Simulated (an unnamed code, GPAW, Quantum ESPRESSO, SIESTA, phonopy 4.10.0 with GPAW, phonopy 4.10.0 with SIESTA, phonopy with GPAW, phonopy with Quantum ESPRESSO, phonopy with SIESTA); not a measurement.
# ScTa (Pm-3m): frozen phonons in the unit cell, part 2 of 2

Is this structure of ScTa (Pm-3m) stable at the zone centre, and do the programs agree?

Quantum ESPRESSO 7.5; DFT PBE, plane waves, GBRV ultrasoft pseudopotentials (first level; the others are named where they enter).

So far, highest optical zone-centre mode (no LO-TO term) (cm⁻¹): step 5 (force constants by phonopy, Quantum ESPRESSO PBE (own cell)) 207.

The structure was built from a prototype and need not be the compound's stable phase.

## Step 7: From forces to phonons, GPAW PBE

Level of this step: DFT PBE, scalar-relativistic, plane waves, GPAW PAW setups (phonopy 4.10.0 with GPAW).

Contents of phonons.py:

```python
import numpy as np
import phonopy

ph = phonopy.load('phonopy_disp.yaml', produce_fc=False, is_nac=False)
f = np.load('forces.npy')
ph.forces = f - f.mean(axis=1, keepdims=True)
ph.produce_force_constants()
ph.symmetrize_force_constants()
ph.run_qpoints([[0, 0, 0]])
print('THz', np.round(ph.qpoints.frequencies[0], 3))
ph.set_irreps([0, 0, 0], degeneracy_tolerance=0.05)
ph.show_irreps()
```

Run with:

```sh
$ python phonons.py
```

What it wrote:

```text
THz [-0.    -0.     0.     6.203  6.203  6.203]

-------------------------------
  Irreducible representations
-------------------------------
q-point: [0. 0. 0.]
Point group: m-3m
Point group at q-point: m-3m

Original rotation matrices:

     1         2         3         4         5         6
 --------  --------  --------  --------  --------  --------
  1  0  0  -1  0  0   0 -1  0   0  1  0  -1  0  0   1  0  0
  0  1  0   0 -1  0   1  0  0  -1  0  0   0 -1  0   0  1  0
  0  0  1   0  0 -1   0  0  1   0  0 -1   0  0  1   0  0 -1

     7         8         9        10        11        12
 --------  --------  --------  --------  --------  --------
  0  1  0   0 -1  0   1  0  0  -1  0  0   0 -1  0   0  1  0
 -1  0  0   1  0  0   0 -1  0   0  1  0  -1  0  0   1  0  0
  0  0  1   0  0 -1   0  0 -1   0  0  1   0  0 -1   0  0  1

    13        14        15        16        17        18
 --------  --------  --------  --------  --------  --------
 -1  0  0   1  0  0   0  1  0   0 -1  0   0  0  1   0  0 -1
  0  1  0   0 -1  0   1  0  0  -1  0  0   1  0  0  -1  0  0
  0  0 -1   0  0  1   0  0 -1   0  0  1   0  1  0   0 -1  0

    19        20        21        22        23        24
 --------  --------  --------  --------  --------  --------
  0  0  1   0  0 -1   0  0  1   0  0 -1   0  0  1   0  0 -1
  0 -1  0   0  1  0  -1  0  0   1  0  0   0  1  0   0 -1  0
  1  0  0  -1  0  0   0 -1  0   0  1  0  -1  0  0   1  0  0

    25        26        27        28        29        30
 --------  --------  --------  --------  --------  --------
  0  0 -1   0  0  1   0  0 -1   0  0  1   0  0 -1   0  0  1
  1  0  0  -1  0  0   0 -1  0   0  1  0  -1  0  0   1  0  0
  0 -1  0   0  1  0  -1  0  0   1  0  0   0  1  0   0 -1  0

    31        32        33        34        35        36
 --------  --------  --------  --------  --------  --------
  0  0 -1   0  0  1   0  1  0   0 -1  0   1  0  0  -1  0  0
[...]
37        38        39        40        41        42
 --------  --------  --------  --------  --------  --------
[...]
43        44        45        46        47        48
 --------  --------  --------  --------  --------  --------
[...]
Transformation matrix:

 1.000  0.000  0.000
 0.000  1.000  0.000
 0.000  0.000  1.000

Rotation matrices after transformation matrix:

     E         i        C4        S4       C4^2       sgh
 --------  --------  --------  --------  --------  --------
[...]
C4        S4       C4^2       sgh       C2        sgd
 --------  --------  --------  --------  --------  --------
[...]
C4^2       sgh       C2        sgd       C3        S6
 --------  --------  --------  --------  --------  --------
[...]
C2        sgd       C3        S6        C4        S4
 --------  --------  --------  --------  --------  --------
[...]
C3        S6        C2        sgd       C3        S6
 --------  --------  --------  --------  --------  --------
[...]
C4        S4        C3        S6        C4        S4
 --------  --------  --------  --------  --------  --------
[...]
0  1  0   0 -1  0   0  0  1   0  0 -1   0  0  1   0  0 -1
  1  0  0  -1  0  0   1  0  0  -1  0  0   0 -1  0   0  1  0

    C3        S6        C2        sgd       C3        S6
 --------  --------  --------  --------  --------  --------
  0 -1  0   0  1  0  -1  0  0   1  0  0   0 -1  0   0  1  0
  0  0  1   0  0 -1   0  0  1   0  0 -1   0  0 -1   0  0  1
 -1  0  0   1  0  0   0  1  0   0 -1  0   1  0  0  -1  0  0

    C2        sgd       C3        S6        C4        S4
 --------  --------  --------  --------  --------  --------
 -1  0  0   1  0  0   0  1  0   0 -1  0   1  0  0  -1  0  0
  0  0 -1   0  0  1   0  0 -1   0  0  1   0  0 -1   0  0  1
  0 -1  0   0  1  0  -1  0  0   1  0  0   0  1  0   0 -1  0

Character table:

  1 (  -0.000): T1u
    ( 3,   0.0) ( 3, 180.0) ( 1,   0.0) ( 1, 180.0) ( 1, 180.0) ( 1,   0.0)
    ( 1,   0.0) ( 1, 180.0) ( 1, 180.0) ( 1,   0.0) ( 1, 180.0) ( 1,   0.0)
    ( 1, 180.0) ( 1,   0.0) ( 1, 180.0) ( 1,   0.0) ( 0,   0.0) ( 0,   0.0)
    ( 1, 180.0) ( 1,   0.0) ( 0,   0.0) ( 0,   0.0) ( 1,   0.0) ( 1, 180.0)
    ( 0,   0.0) ( 0,   0.0) ( 1, 180.0) ( 1,   0.0) ( 0,   0.0) ( 0,   0.0)
    ( 1,   0.0) ( 1, 180.0) ( 0,   0.0) ( 0,   0.0) ( 1,   0.0) ( 1, 180.0)
    ( 0,   0.0) ( 0,   0.0) ( 1, 180.0) ( 1,   0.0) ( 0,   0.0) ( 0,   0.0)
    ( 1, 180.0) ( 1,   0.0) ( 0,   0.0) ( 0,   0.0) ( 1,   0.0) ( 1, 180.0)

  4 (   6.203): T1u
    ( 3,   0.0) ( 3, 180.0) ( 1,   0.0) ( 1, 180.0) ( 1, 180.0) ( 1,   0.0)
    ( 1,   0.0) ( 1, 180.0) ( 1, 180.0) ( 1,   0.0) ( 1, 180.0) ( 1,   0.0)
    ( 1, 180.0) ( 1,   0.0) ( 1, 180.0) ( 1,   0.0) ( 0,   0.0) ( 0,   0.0)
    ( 1, 180.0) ( 1,   0.0) ( 0,   0.0) ( 0,   0.0) ( 1,   0.0) ( 1, 180.0)
    ( 0,   0.0) ( 0,   0.0) ( 1, 180.0) ( 1,   0.0) ( 0,   0.0) ( 0,   0.0)
    ( 1,   0.0) ( 1, 180.0) ( 0,   0.0) ( 0,   0.0) ( 1,   0.0) ( 1, 180.0)
    ( 0,   0.0) ( 0,   0.0) ( 1, 180.0) ( 1,   0.0) ( 0,   0.0) ( 0,   0.0)
    ( 1, 180.0) ( 1,   0.0) ( 0,   0.0) ( 0,   0.0) ( 1,   0.0) ( 1, 180.0)
```

No LO-TO term; unit eigenvectors of the mass-weighted matrix. The modes at Γ (shares of kinetic energy by element, %):

```tsv
mode	frequency (cm⁻¹)	symmetry	Sc %	Ta %
1	0.0	T1u	20	80
2	0.0	T1u	20	80
3	0.0	T1u	20	80
4	206.9	T1u	80	20
5	206.9	T1u	80	20
6	206.9	T1u	80	20
```

The highest optical mode goes from 206.9 cm⁻¹ in the first level to 206.9 cm⁻¹ in the same cell.

## Step 8: The two compared: Quantum ESPRESSO PBE GBRV ultrasoft 40 (own cell) and GPAW PBE 600

Modes are matched by rank at each shared wavevector, so modes of unlike symmetry can be paired where their order differs.

Numbers from this step:

| Quantity | Value |
| --- | --- |
| root-mean-square difference | 0.02 cm⁻¹ |
| largest difference | 0.02 cm⁻¹ |

Mode numbers are those of the first run; the acoustic modes at Γ are left out. Frequencies side by side, by row:

```tsv
q (reciprocal lattice)	mode	Quantum ESPRESSO PBE GBRV ultrasoft 40 (own cell) (cm⁻¹)	GPAW PBE 600 (cm⁻¹)
0 0 0	4	206.9	206.9
0 0 0	5	206.9	206.9
0 0 0	6	206.9	206.9
```

The largest difference on the solved modes is 0.02 cm⁻¹, 0.0097 % of the first level's highest frequency.

## Step 9: Forces on displaced atoms, SIESTA PBE DZP

Strictly confined atomic orbitals (DZP) keep the basis small; forces then carry an error of the basis and a ripple from the real-space grid.

This step: DFT PBE, numerical atomic orbitals (DZP), PseudoDojo norm-conserving pseudopotentials converted to PSML (SIESTA 5.4.2).

Contents of forces.py:

```python
import os
import numpy as np
from ase.io import read, write
from ase.units import Rydberg
from ase.calculators.siesta import Siesta
from ase.calculators.siesta.parameters import Species
from glob import glob

def calculator(label):
    return Siesta(label='siesta', directory=label, command='mpirun -n 4 siesta < PREFIX.fdf > PREFIX.out', xc='PBE', basis_set='DZP',
                  energy_shift=0.002 * Rydberg, mesh_cutoff=800 * Rydberg, spin='non-polarized', pseudo_path=os.path.abspath('pseudo'), symlink_pseudos=True,
                  species=[Species(symbol=e, basis_set='DZP', pseudopotential=e + '.psml') for e in ['Sc', 'Ta']],
                  fdf_arguments={'kgrid.MonkhorstPack': ['12 0 0 0.0', '0 12 0 0.0', '0 0 12 0.0'], 'SCF.DM.Tolerance': 1e-6, 'MaxSCFIterations': 200, 'SCF.MustConverge': True,
                                 'ElectronicTemperature': '0.1 eV', 'SCF.Mixer.Weight': 0.2, 'SCF.Mixer.History': 8, 'Diag.ParallelOverK': True,
                                 'Grid.CellSampling': ['0.5 0.5 0.0', '0.5 0.0 0.5', '0.0 0.5 0.5']})

forces = []
for name in sorted(glob('POSCAR-*')):
    atoms = read(name, format='vasp')
    atoms.calc = calculator(name.replace('POSCAR', 'disp'))
    forces.append(atoms.get_forces())
    print(name, 'energy', round(atoms.get_potential_energy(), 6), 'eV  largest force', round(float(abs(forces[-1]).max()), 5), 'eV/A', flush=True)
np.save('forces.npy', np.array(forces))
```

Contents of POSCAR:

```
Sc Ta
 1.0000000000000000
     3.4321648999999987    0.0000000000000000    0.0000000000000000
     0.0000000000000000    3.4321648999999987    0.0000000000000000
     0.0000000000000000    0.0000000000000000    3.4321648999999987
 Sc  Ta 
   1   1
Direct
  0.0000000000000000  0.0000000000000000  0.0000000000000000
  0.5000000000000000  0.5000000000000000  0.5000000000000000
```

Contents of displace.py:

```python
import phonopy
from phonopy.interface.calculator import read_crystal_structure, write_supercells_with_displacements

cell, info = read_crystal_structure('POSCAR', interface_mode='vasp')
ph = phonopy.Phonopy(cell, supercell_matrix=[1, 1, 1], primitive_matrix='P')
ph.generate_displacements(distance=0.03)
write_supercells_with_displacements('vasp', ph.supercell, ph.supercells_with_displacements)
ph.save('phonopy_disp.yaml')
print(len(ph.supercells_with_displacements), 'displaced supercells of', len(ph.supercell), 'atoms')
```

Run with:

```sh
$ python displace.py
$ python forces.py
```

What it wrote:

```text
POSCAR-001 energy -3087.045772 eV  largest force 0.17425 eV/A
POSCAR-002 energy -3087.04578 eV  largest force 0.17431 eV/A
```

Numbers from this step:

- net force left over, by displaced cell: 5.00e-5, 1.00e-4 eV/Å

The largest force component is 0.17 eV/Å.

## Step 10: Force constants by phonopy, SIESTA PBE DZP

phonons.py is that of step 7.

Run with:

```sh
$ python phonons.py
```

What it wrote:

```text
THz [0.    0.    0.    6.279 6.279 6.279]

-------------------------------
  Irreducible representations
-------------------------------
q-point: [0. 0. 0.]
Point group: m-3m
Point group at q-point: m-3m

Original rotation matrices:

     1         2         3         4         5         6
 --------  --------  --------  --------  --------  --------
  1  0  0  -1  0  0   0 -1  0   0  1  0  -1  0  0   1  0  0
  0  1  0   0 -1  0   1  0  0  -1  0  0   0 -1  0   0  1  0
  0  0  1   0  0 -1   0  0  1   0  0 -1   0  0  1   0  0 -1

     7         8         9        10        11        12
 --------  --------  --------  --------  --------  --------
[...]
13        14        15        16        17        18
 --------  --------  --------  --------  --------  --------
[...]
37        38        39        40        41        42
[...]
43        44        45        46        47        48
[...]
Transformation matrix:

 1.000  0.000  0.000
 0.000  1.000  0.000
 0.000  0.000  1.000

Rotation matrices after transformation matrix:

[...]
C4        S4       C4^2       sgh       C2        sgd
[...]
C4^2       sgh       C2        sgd       C3        S6
[...]
C2        sgd       C3        S6        C4        S4
[...]
C3        S6        C2        sgd       C3        S6
[...]
C4        S4        C3        S6        C4        S4
[...]
C3        S6        C2        sgd       C3        S6
 --------  --------  --------  --------  --------  --------
[...]
C2        sgd       C3        S6        C4        S4
 --------  --------  --------  --------  --------  --------
[...]
0  0 -1   0  0  1   0  0 -1   0  0  1   0  0 -1   0  0  1
  0 -1  0   0  1  0  -1  0  0   1  0  0   0  1  0   0 -1  0

Character table:

  1 (  -0.000): T1u
    ( 3,   0.0) ( 3, 180.0) ( 1,   0.0) ( 1, 180.0) ( 1, 180.0) ( 1,   0.0)
    ( 1,   0.0) ( 1, 180.0) ( 1, 180.0) ( 1,   0.0) ( 1, 180.0) ( 1,   0.0)
    ( 1, 180.0) ( 1,   0.0) ( 1, 180.0) ( 1,   0.0) ( 0,   0.0) ( 0,   0.0)
[...]
4 (   6.279): T1u
[...]
( 0,   0.0) ( 0,   0.0) ( 1, 180.0) ( 1,   0.0) ( 0,   0.0) ( 0,   0.0)
    ( 1, 180.0) ( 1,   0.0) ( 0,   0.0) ( 0,   0.0) ( 1,   0.0) ( 1, 180.0)
```

Worked out from the results:

```
highest optical zone-centre mode (no LO-TO term) : 209.4 cm⁻¹
lowest optical zone-centre mode                  : 209.4 cm⁻¹
```

No LO-TO term; unit eigenvectors of the mass-weighted matrix. Modes at Γ, with each element's share of the kinetic energy:

```tsv
mode	frequency (cm⁻¹)	symmetry	Sc %	Ta %
1	0.0	T1u	20	80
2	0.0	T1u	20	80
3	0.0	T1u	20	80
4	209.4	T1u	80	20
5	209.4	T1u	80	20
6	209.4	T1u	80	20
```

The highest optical mode goes from 206.9 cm⁻¹ in the first level to 209.4 cm⁻¹ in the same cell.

## Step 11: The two compared: Quantum ESPRESSO PBE GBRV ultrasoft 40 (own cell) and SIESTA PBE DZP

Modes are paired by rank here, not by symmetry.

Worked out from the results:

```yaml
root_mean_square_difference: 2.5 cm⁻¹
largest_difference: 2.5 cm⁻¹
```

Mode numbers are those of the first run; the acoustic modes at Γ are left out. Frequencies side by side, by row:

```tsv
q (reciprocal lattice)	mode	Quantum ESPRESSO PBE GBRV ultrasoft 40 (own cell) (cm⁻¹)	SIESTA PBE DZP (cm⁻¹)
0 0 0	4	206.9	209.4
0 0 0	5	206.9	209.4
0 0 0	6	206.9	209.4
```

The largest difference on the solved modes is 2.5 cm⁻¹, 1.2 % of the first level's highest frequency.

## Step 12: Displaced cells, GPAW PBE dzp

Atomic orbitals (dzp) on a grid make a smaller and less complete basis than plane waves.

This step: DFT PBE, scalar-relativistic, numerical atomic orbitals (dzp), GPAW PAW setups (GPAW 26.7.0).

Contents of forces.py:

```python
import os
import numpy as np
from ase.io import read, write
from gpaw import GPAW, FermiDirac
from glob import glob
from ase.parallel import parprint, world

def calculator(label):
    return GPAW(mode='lcao', basis='dzp', h=0.14, xc='PBE', kpts={'size': (12, 12, 12), 'gamma': True},
                occupations=FermiDirac(0.1), convergence={'density': 1e-7}, maxiter=200, txt=label + '.txt')

forces = []
for name in sorted(glob('POSCAR-*')):
    atoms = read(name, format='vasp')
    atoms.calc = calculator(name.replace('POSCAR', 'disp'))
    forces.append(atoms.get_forces())
    parprint(name, 'energy', round(atoms.get_potential_energy(), 6), 'eV  largest force', round(float(abs(forces[-1]).max()), 5), 'eV/A', flush=True)
if world.rank == 0:
    np.save('forces.npy', np.array(forces))
```

POSCAR is that of step 9.

displace.py is that of step 9.

Run with:

```sh
$ python displace.py
$ mpirun -n 4 gpaw python forces.py
```

What it wrote:

```text
POSCAR-001 energy -13.205856 eV  largest force 0.18262 eV/A
```

The run was cut off at its time limit.

The time allotted to this level ran out, so this level gives no phonons.

## Step 13: The ladder

Results are set side by side.

Optical modes at the zone centre, no LO-TO term. Levels:

```tsv
level	volume (Å³/atom)	highest (cm⁻¹)	median (cm⁻¹)	lowest optical (cm⁻¹)	imaginary modes
Quantum ESPRESSO PBE GBRV ultrasoft 40 (own cell)	20.21	206.9	206.9	206.9	0
GPAW PBE 600	20.21	206.9	206.9	206.9	0
SIESTA PBE DZP	20.21	209.4	209.4	209.4	0
```

The highest mode spans 206.9 to 209.4 cm⁻¹ over the rows.

## Step 14: Results

```json
{"space group after relaxation": "Pm-3m", "highest and lowest optical mode, Quantum ESPRESSO PBE GBRV ultrasoft 40 (own cell)": "207 and 207 cm⁻¹", "highest and lowest optical mode, GPAW PBE 600": "207 and 207 cm⁻¹", "highest and lowest optical mode, SIESTA PBE DZP": "209 and 209 cm⁻¹", "highest optical zone-centre mode (no LO-TO term) (first level)": "206.9 cm⁻¹"}
```

In words: With Quantum ESPRESSO PBE the optical modes of ScTa at the zone centre lie at 207 cm⁻¹, so it is stable at Γ. In the first level's cell, GPAW PBE 600 misses Quantum ESPRESSO PBE GBRV ultrasoft 40 by 0.0097 %, and SIESTA PBE DZP, the farthest, misses it by 1.2 % of its highest frequency (root mean square). GPAW PBE 600 and SIESTA PBE DZP stand 1.2 % apart by the same measure. Where modes are paired by rank, a crossing of modes can hide larger changes than these shares show. No phonons were obtained from GPAW PBE dzp. No row of the table has an imaginary mode at the zone centre; other wavevectors were not solved. These are harmonic frequencies at zero temperature: anharmonic shifts and linewidths and thermal expansion are left out. Spin-orbit coupling is left out, which can matter for the heavy elements here. In a metal the frequencies hang on the k mesh and the smearing, most of all near Kohn anomalies. The structure is a hypothetical one, built on a prototype. The electrons are smeared by 0.1 eV in the forces, which acts like an electron temperature; in a metal or semimetal, modes can move by several per cent with it and with the k mesh.

[Host names and launcher messages were left out of these logs when they were recorded.]

[Logs are printed without paths, hosts, clocks, repeated set-up lines and the standing remarks that a program may print on its own settings, such as how far it seeks lower states.]

[Hosts, paths, dates, database ids (printed as entryN), source tags and the programs' standing remarks are cut or masked in the printed files.]
